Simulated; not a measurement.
# Dielectric response of BaF2 (111) films, part 3 of 5

Wanted: ε of fluorite BaF2 (111) by finite fields on slabs, and the band edges against the vacuum where run.

Plane-wave DFT, PBE, built-in PAW (the session's first sound run).

So far, gap on the k-mesh (eV): step 2 (relaxing the slab, 6 atoms, units 2) 6.15; step 3 (applied field, field 0.05 V/Å) 6.09; step 4 (applied field, field -0.05 V/Å) 6.09; step 6 (field 0.05 V/Å, other threshold, other force threshold) 6.13; step 7 (field -0.05 V/Å, other threshold, other force threshold) 6.13.

### 9. Relaxing the slab, 9 atoms, units 3

This step: plane-wave DFT, PBE, built-in PAW.

System of this step: BaF2 (111), 3 units. The cell holds 9 atoms: 6 F and 3 Ba. Its edges and angles: a = 4.384 Å, b = 4.384 Å, c = 26.949 Å, α = 90.0°, β = 90.0°, γ = 120.0°. It derives from BaF2 (fluorite BaF2). Vacuum lies along c.

The next thickness, treated alike, so that differences show the interior and the faces cancel.

input.yaml

```yaml
crystal:
  lattice:
    - [4.38406204, 0.0, 0.0]
    - [-2.19203102, 3.7967091, 0.0]
    - [0.0, 0.0, 26.9489291724]
  atoms:
    - { symbol: F, position: [0.66666667, 0.33333333, 0.3339650322] }
    - { symbol: Ba, position: [0.33333333, 0.66666667, 0.3671720258] }
    - { symbol: F, position: [0.0, 0.0, 0.4003790193] }
    - { symbol: F, position: [0.33333333, 0.66666667, 0.4667930064] }
    - { symbol: Ba, position: [0.0, 0.0, 0.5] }
    - { symbol: F, position: [0.66666667, 0.33333333, 0.5332069936] }
    - { symbol: F, position: [0.0, 0.0, 0.5996209807] }
    - { symbol: Ba, position: [0.66666667, 0.33333333, 0.6328279742] }
    - { symbol: F, position: [0.33333333, 0.66666667, 0.6660349678] }
kpoints:
  mp_grid: { grid: [6, 6, 1] }
hamiltonian:
  xc: pbe
scf:
  occupations: { method: fixed }
  convergence: { dr2_threshold: 1.0e-09 }
efield:
  axis: 3
  dipole_correction: true
  ramp_position: 0.97
  ramp_width: 0.06
relax:
  f_tol: 0.003
  max_steps: 100
output:
  eigenvalues: true
  write_potential: true
  write_density: true
  volumetric_format: npy
  elf: true
```

On the command line:

```sh
dft run input.yaml --threads 4 --pin off --max-ram 8192MiB --backend cpu --events-out ev --progress --plain --runs-dir out
```

Numbers of over 12 decimals in the logs are rounded to 6 here.

Output:

```text
[...]
Crystal: 9 atoms, lattice volume = 448.565 Å³
Basis set: ecut = 420 eV, 8797 PW (Γ), exchange–correlation on 60×60×384 points (8 copies of the dense FFT grid, shifted against one another)
Bands: 45, of which v1, the nominal top of the filled ones, is band 36 counted from 1 (35 counted from 0)
Symmetry: 6 space group operations
[...]
- { symbol: Ba, position: [0.333333, 0.666667, 0.365990] }
    - { symbol: F, position: [0, 0, 0.400482] }
    - { symbol: F, position: [0.333333, 0.666667, 0.465311] }
    - { symbol: Ba, position: [0, 0, 0.500000] }
    - { symbol: F, position: [0.666667, 0.333333, 0.534689] }
    - { symbol: F, position: [0, 0, 0.599518] }
    - { symbol: Ba, position: [0.666667, 0.333333, 0.634010] }
    - { symbol: F, position: [0.333333, 0.666667, 0.665077] }
[key lines of the parts left out:]
SCF converged after 6 iterations
Free energy (F): -22716.671030 eV
Fermi energy:    -3.090150 eV
Dipole field:    D = 0.000000 V/Å  (p = 0.000000 e·Å, saw-weighted, corrected)
Work function:   Φ+ = 7.3436 eV   Φ− = 7.3436 eV
```

The job ended after 31 s (4 threads of Arm Neoverse V1, shared host; peak memory 0.81 GiB).

Relaxation path:

```
step  energy less that of the first step (eV)  largest force component (eV/Å)
   1                                   0.0000                          0.2566
   2                                   0.2133                          1.1144
   3                                  -0.0156                          0.0262
   4                                  -0.0159                          0.0073
   5                                  -0.0159                          0.0030
   6                                  -0.0159                          0.0002
```

Relaxation step 2 was tried and not accepted.

The run keeps the 6 symmetry operations that it works with, so distortions that break them were not tested.

The atoms that moved most (Å):

```
atom     dx     dy      dz  length
  F6  0.000  0.000   0.040   0.040
  F4  0.000  0.000  -0.040   0.040
 Ba8  0.000  0.000   0.032   0.032
 Ba2  0.000  0.000  -0.032   0.032
  F9  0.000  0.000  -0.026   0.026
  F1  0.000  0.000   0.026   0.026
```

The relaxation took 6 steps and lowered the energy by 0.016 eV; the largest force on the free atoms ends at 2.0e-4 eV/Å.

The gap is 6.22 eV, with the valence edge 7.34 eV and the conduction edge 1.13 eV under the upper vacuum level.

### 10. Single point, 9 atoms, units 3, field 0.05 V/Å

input.yaml

```yaml
crystal:
  lattice:
    - [4.3840620409, 0.0, 0.0]
    - [-2.1920310205, 3.7967090992, 0.0]
    - [0.0, 0.0, 26.9489291724]
  atoms:
    - { symbol: F, position: [0.6666666667, 0.3333333333, 0.334923353] }
    - { symbol: Ba, position: [0.3333333333, 0.6666666667, 0.3659899416] }
    - { symbol: F, position: [0.0, 0.0, 0.4004819075] }
    - { symbol: F, position: [0.3333333333, 0.6666666667, 0.4653112855] }
    - { symbol: Ba, position: [0.0, 0.0, 0.500000001] }
    - { symbol: F, position: [0.6666666667, 0.3333333333, 0.5346887155] }
    - { symbol: F, position: [0.0, 0.0, 0.5995180921] }
    - { symbol: Ba, position: [0.6666666667, 0.3333333333, 0.6340100592] }
    - { symbol: F, position: [0.3333333333, 0.6666666667, 0.6650766447] }
kpoints:
  mp_grid: { grid: [6, 6, 1] }
hamiltonian:
  xc: pbe
scf:
  occupations: { method: fixed }
  convergence: { dr2_threshold: 1.0e-10 }
efield:
  axis: 3
  dipole_correction: true
  ramp_position: 0.97
  ramp_width: 0.06
  amplitude: 0.05
output:
  write_potential: true
  write_density: true
  volumetric_format: npy
```

Output:

```text
[...]
Crystal: 9 atoms, lattice volume = 448.565 Å³
Basis set: ecut = 420 eV, 8797 PW (Γ)
Bands: 45, of which v1, the nominal top of the filled ones, is band 36 counted from 1 (35 counted from 0)
Symmetry: 6 space group operations
k-points: 7 of 36 (time reversal used)
[...]
k-point 0: bands = [... 32 lower, -3.2048, -3.2048, -3.0457, -3.0457, 3.0405, 3.3601, 4.0797, 4.4465, ... 5 higher]
  k-point 1: bands = [... 32 lower, -3.2156, -3.1859, -3.0579, -3.0356, 3.3723, 3.6856, 4.4080, 4.6724, ... 5 higher]
  k-point 2: bands = [... 32 lower, -3.2228, -3.1899, -3.0936, -3.0381, 4.0912, 4.3398, 4.4229, 4.7867, ... 5 higher]
  k-point 6: bands = [... 32 lower, -3.2869, -3.1530, -3.1136, -3.1089, 4.4893, 4.5595, 4.7746, 4.9718, ... 5 higher]
[key lines of the parts left out:]
SCF converged after 12 iterations
Free energy (F): -22716.671932 eV
Fermi energy:    -3.009579 eV
Dipole field:    D = 0.011710 V/Å  (p = 0.029029 e·Å, saw-weighted, corrected)
```

Wall time 6.8 s (4 threads); peak memory 0.76 GiB.

The dipole is 0.0290 e·Å, and the gap on the mesh 6.050 eV.

### 11. Single point, 9 atoms, units 3, field -0.05 V/Å

input.yaml: that of step 10 with these lines changed.

```diff
@@ -27,3 +27,3 @@
   ramp_width: 0.06
-  amplitude: 0.05
+  amplitude: -0.05
 output:
```

Output:

```text
[...]
Crystal: 9 atoms, lattice volume = 448.565 Å³
Basis set: ecut = 420 eV, 8797 PW (Γ)
Bands: 45, of which v1, the nominal top of the filled ones, is band 36 counted from 1 (35 counted from 0)
Symmetry: 6 space group operations
k-points: 7 of 36 (time reversal used)
[...]
k-point 0: bands = [... 32 lower, -3.2048, -3.2048, -3.0457, -3.0457, 3.0405, 3.3601, 4.0797, 4.4465, ... 5 higher]
  k-point 1: bands = [... 32 lower, -3.2156, -3.1859, -3.0579, -3.0356, 3.3723, 3.6856, 4.4080, 4.6724, ... 5 higher]
  k-point 2: bands = [... 32 lower, -3.2228, -3.1899, -3.0936, -3.0381, 4.0912, 4.3398, 4.4229, 4.7867, ... 5 higher]
  k-point 6: bands = [... 32 lower, -3.2869, -3.1530, -3.1136, -3.1089, 4.4893, 4.5595, 4.7746, 4.9718, ... 5 higher]
[key lines of the parts left out:]
SCF converged after 12 iterations
Free energy (F): -22716.671932 eV
Fermi energy:    -3.009579 eV
Dipole field:    D = -0.011710 V/Å  (p = -0.029029 e·Å, saw-weighted, corrected)
```

It took 6.9 s on 4 threads; peak memory 0.76 GiB.

The dipole is -0.0290 e·Å, and the gap on the mesh 6.050 eV.

### 12. Response with the atoms held, 9 atoms, units 3

This step: plane-wave DFT, PBE, built-in PAW; response to a field along the normal, atoms held.

Local field over the applied field, running mean. From the potentials at -0.05 and 0.05 V/Å; running mean over 3.58 Å, taken twice. Local field over applied field against z:

z (Å), local field over applied field and a bar from the least value:
```
        5      0.990 ##############################
        6      0.949 ############################
        7      0.855 #######################
        8      0.717 ################
        9      0.575 ########
       10      0.475 ###
       11      0.430 #
       12      0.419 
       13      0.420 
       14      0.420 
       15      0.420 
       16      0.431 #
       17      0.479 ###
       18      0.582 #########
       19      0.725 ################
       20      0.861 #######################
       21      0.952 ############################
       22      0.991 ##############################
```

The induced dipole is that of a conductor 6.31 Å thick.

### 13. Field on, atoms free, 9 atoms, units 3, field 0.05 V/Å

This step: plane-wave DFT, PBE, built-in PAW.

The same pair of relaxations in the field for this thickness.

input.yaml: that of step 11 with these lines changed.

```diff
@@ -27,3 +27,6 @@
   ramp_width: 0.06
-  amplitude: -0.05
+  amplitude: 0.05
+relax:
+  f_tol: 0.0006
+  max_steps: 70
 output:
```

Output:

```text
[...]
Crystal: 9 atoms, lattice volume = 448.565 Å³
Basis set: ecut = 420 eV, 8797 PW (Γ), exchange–correlation on 60×60×384 points (8 copies of the dense FFT grid, shifted against one another)
Bands: 45, of which v1, the nominal top of the filled ones, is band 36 counted from 1 (35 counted from 0)
Symmetry: 6 space group operations
k-points: 7 of 36 (time reversal used)
[...]
- { symbol: Ba, position: [0.333333, 0.666667, 0.366134] }
    - { symbol: F, position: [0, 0, 0.400459] }
    - { symbol: F, position: [0.333333, 0.666667, 0.465291] }
    - { symbol: Ba, position: [0, 0, 0.500151] }
    - { symbol: F, position: [0.666667, 0.333333, 0.534675] }
    - { symbol: F, position: [0, 0, 0.599493] }
    - { symbol: Ba, position: [0.666667, 0.333333, 0.634155] }
    - { symbol: F, position: [0.333333, 0.666667, 0.664896] }
[key lines of the parts left out:]
SCF converged after 5 iterations
Free energy (F): -22716.672210 eV
Fermi energy:    -3.075438 eV
Dipole field:    D = 0.019043 V/Å  (p = 0.047207 e·Å, saw-weighted, corrected)
```

Run time: 16 s. Hardware: 4 threads; peak memory 0.75 GiB; 62 s of CPU time.

No atom moved by 0.005 Å in the relaxation.

The relaxation took 4 steps and lowered the energy by 4.5e-4 eV; the largest force on the free atoms ends at 4.0e-4 eV/Å.

The dipole is 0.0472 e·Å, and the gap on the mesh 6.180 eV.

### 14. Relaxing in the field, 9 atoms, units 3, field -0.05 V/Å

The opposite sign, again from the field-free geometry; the difference of the two cancels what relaxes without a field.

input.yaml: that of step 13 with these lines changed.

```diff
@@ -27,3 +27,3 @@
   ramp_width: 0.06
-  amplitude: 0.05
+  amplitude: -0.05
 relax:
```

Output:

```text
[...]
Crystal: 9 atoms, lattice volume = 448.565 Å³
Basis set: ecut = 420 eV, 8797 PW (Γ), exchange–correlation on 60×60×384 points (8 copies of the dense FFT grid, shifted against one another)
Bands: 45, of which v1, the nominal top of the filled ones, is band 36 counted from 1 (35 counted from 0)
Symmetry: 6 space group operations
k-points: 7 of 36 (time reversal used)
[...]
- { symbol: Ba, position: [0.333333, 0.666667, 0.365843] }
    - { symbol: F, position: [0, 0, 0.400502] }
    - { symbol: F, position: [0.333333, 0.666667, 0.465328] }
    - { symbol: Ba, position: [0, 0, 0.499849] }
    - { symbol: F, position: [0.666667, 0.333333, 0.534712] }
    - { symbol: F, position: [0, 0, 0.599542] }
    - { symbol: Ba, position: [0.666667, 0.333333, 0.633870] }
    - { symbol: F, position: [0.333333, 0.666667, 0.665255] }
[key lines of the parts left out:]
SCF converged after 4 iterations
Free energy (F): -22716.672210 eV
Fermi energy:    -3.075227 eV
Dipole field:    D = -0.018996 V/Å  (p = -0.047090 e·Å, saw-weighted, corrected)
```

The job ended after 16 s (4 threads; peak memory 0.76 GiB; 60 s of CPU time).

No atom moved by 0.005 Å in the relaxation.

The relaxation took 4 steps and lowered the energy by 4.5e-4 eV; the largest force on the free atoms ends at 5.1e-4 eV/Å.

The dipole is -0.0471 e·Å, and the gap on the mesh 6.180 eV.

### 15. Response with the atoms relaxed, 9 atoms, units 3

This step: plane-wave DFT, PBE, built-in PAW; response to a field along the normal, atoms relaxed.

Local field over the applied field, running mean. From the potentials at -0.05 and 0.05 V/Å; running mean over 3.58 Å, taken twice. Local field over applied field against z:

z (Å), local field over applied field and a bar:
```
        5      0.973 ##############################
        6      0.941 #############################
        7      0.759 #######################
        8      0.498 ##############
        9      0.303 #######
       10      0.094 
       11      0.095 
       12      0.102 
       13      0.098 
       14      0.095 
       15      0.103 
       16      0.096 
       17      0.101 
       18      0.316 ########
       19      0.510 ##############
       20      0.771 #######################
       21      0.942 #############################
       22      0.976 ##############################
```

The induced dipole is that of a conductor 10.25 Å thick.

### 16. Relaxation, 15 atoms, units 5

This step: plane-wave DFT, PBE, built-in PAW.

System of this step: BaF2 (111), 5 units. The cell holds 15 atoms: 10 F and 5 Ba. Its edges and angles: a = 4.384 Å, b = 4.384 Å, c = 34.108 Å, α = 90.0°, β = 90.0°, γ = 120.0°. It derives from BaF2 (fluorite BaF2). Vacuum lies along c.

The next thickness, treated alike, so that differences show the interior and the faces cancel.

input.yaml

```yaml
crystal:
  lattice:
    - [4.38406204, 0.0, 0.0]
    - [-2.19203102, 3.7967091, 0.0]
    - [0.0, 0.0, 34.1080725104]
  atoms:
    - { symbol: F, position: [0.66666667, 0.33333333, 0.2638671534] }
    - { symbol: Ba, position: [0.33333333, 0.66666667, 0.2901041363] }
    - { symbol: F, position: [0.0, 0.0, 0.3163411193] }
    - { symbol: F, position: [0.33333333, 0.66666667, 0.3688150852] }
    - { symbol: Ba, position: [0.0, 0.0, 0.3950520682] }
    - { symbol: F, position: [0.66666667, 0.33333333, 0.4212890511] }
    - { symbol: F, position: [0.0, 0.0, 0.473763017] }
    - { symbol: Ba, position: [0.66666667, 0.33333333, 0.5] }
    - { symbol: F, position: [0.33333333, 0.66666667, 0.526236983] }
    - { symbol: F, position: [0.66666667, 0.33333333, 0.5787109489] }
    - { symbol: Ba, position: [0.33333333, 0.66666667, 0.6049479318] }
    - { symbol: F, position: [0.0, 0.0, 0.6311849148] }
    - { symbol: F, position: [0.33333333, 0.66666667, 0.6836588807] }
    - { symbol: Ba, position: [0.0, 0.0, 0.7098958637] }
    - { symbol: F, position: [0.66666667, 0.33333333, 0.7361328466] }
kpoints:
  mp_grid: { grid: [6, 6, 1] }
hamiltonian:
  xc: pbe
scf:
  occupations: { method: fixed }
  convergence: { dr2_threshold: 1.0e-09 }
efield:
  axis: 3
  dipole_correction: true
  ramp_position: 0.97
  ramp_width: 0.06
relax:
  f_tol: 0.003
  max_steps: 100
output:
  eigenvalues: true
  dos: { projected: true, e_range: [-7, 7] }
  write_potential: true
  write_density: true
  volumetric_format: npy
checkpoint:
  write: rel5.run
  compress: false
  write_wavefunctions: false
```

Output:

```text
[...]
Crystal: 15 atoms, lattice volume = 567.729 Å³
Basis set: ecut = 420 eV, 11207 PW (Γ), exchange–correlation on 60×60×480 points (8 copies of the dense FFT grid, shifted against one another)
Bands: 75, of which v1, the nominal top of the filled ones, is band 60 counted from 1 (59 counted from 0)
Symmetry: 6 space group operations
[...]
- { symbol: F, position: [0.333333, 0.666667, 0.526829] }
    - { symbol: F, position: [0.666667, 0.333333, 0.579664] }
    - { symbol: Ba, position: [0.333333, 0.666667, 0.606528] }
    - { symbol: F, position: [0, 0, 0.633958] }
    - { symbol: F, position: [0.333333, 0.666667, 0.685033] }
    - { symbol: Ba, position: [0, 0, 0.712329] }
    - { symbol: F, position: [0.666667, 0.333333, 0.736868] }
[key lines of the parts left out:]
SCF converged after 7 iterations
Free energy (F): -37861.486893 eV
Fermi energy:    -1.735142 eV
Dipole field:    D = -0.000000 V/Å  (p = -0.000000 e·Å, saw-weighted, corrected)
Work function:   Φ+ = 7.3465 eV   Φ− = 7.3465 eV
```

Wall time 74 s (4 threads); peak memory 1.2 GiB.

The steps of the relaxation:

```
step  energy less that of the first step (eV)  largest force component (eV/Å)
   1                                   0.0000                          0.2562
   2                                   0.1483                          0.9987
   3                                  -0.0219                          0.0354
   4                                  -0.0231                          0.0063
   5                                  -0.0230                          0.0172
   6                                  -0.0232                          0.0013
```

Relaxation steps 2, 5 were tried and not accepted.

Forces are held to the 6 operations that the run works with; a distortion that breaks them can't arise in this run.

The atoms that moved most (Å):

```
atom     dx     dy      dz  length
  F4  0.000  0.000  -0.095   0.095
 F12  0.000  0.000   0.095   0.095
 Ba2  0.000  0.000  -0.083   0.083
Ba14  0.000  0.000   0.083   0.083
 Ba5  0.000  0.000  -0.054   0.054
Ba11  0.000  0.000   0.054   0.054
 F13  0.000  0.000   0.047   0.047
  F3  0.000  0.000  -0.047   0.047
```

Running mean over 3.58 Å of the planar mean; the ramp of the sawtooth is left out. Electron's electrostatic potential energy less the highest filled level against z:

```
z (Å)  electron's electrostatic potential energy less the highest filled level (eV)
    4                                                                          7.35
    5                                                                          7.35
    6                                                                          7.33
    7                                                                          6.73
    8                                                                          3.99
    9                                                                          1.29
   10                                                                         0.572
   11                                                                         0.561
   12                                                                         0.589
   13                                                                         0.494
   14                                                                         0.539
   15                                                                         0.613
   16                                                                         0.597
   17                                                                         0.474
   18                                                                         0.584
   19                                                                         0.613
   20                                                                         0.558
   21                                                                         0.486
   22                                                                         0.581
   23                                                                         0.577
   24                                                                         0.566
   25                                                                          1.09
   26                                                                          3.67
   27                                                                          6.52
   28                                                                          7.32
   29                                                                          7.35
   30                                                                          7.35
```

The relaxation took 6 steps and lowered the energy by 0.023 eV; the largest force on the free atoms ends at 0.0013 eV/Å.

The gap is 6.26 eV, with the valence edge 7.35 eV and the conduction edge 1.08 eV under the upper vacuum level.

(Continued in part 4 of 5.)

[Logs are printed without paths, hosts, clocks, repeated set-up lines and the standing remarks that a program may print on its own settings, such as how far it seeks lower states.]

[Hosts, paths, dates, database ids (printed as entryN), source tags and the programs' standing remarks are cut or masked in the printed files.]

[Maps of the electrostatic potential energy from the program leave out the sawtooth potential of an applied field or a dipole correction, so their vacuum need not be flat; planar profiles and work functions include it.]
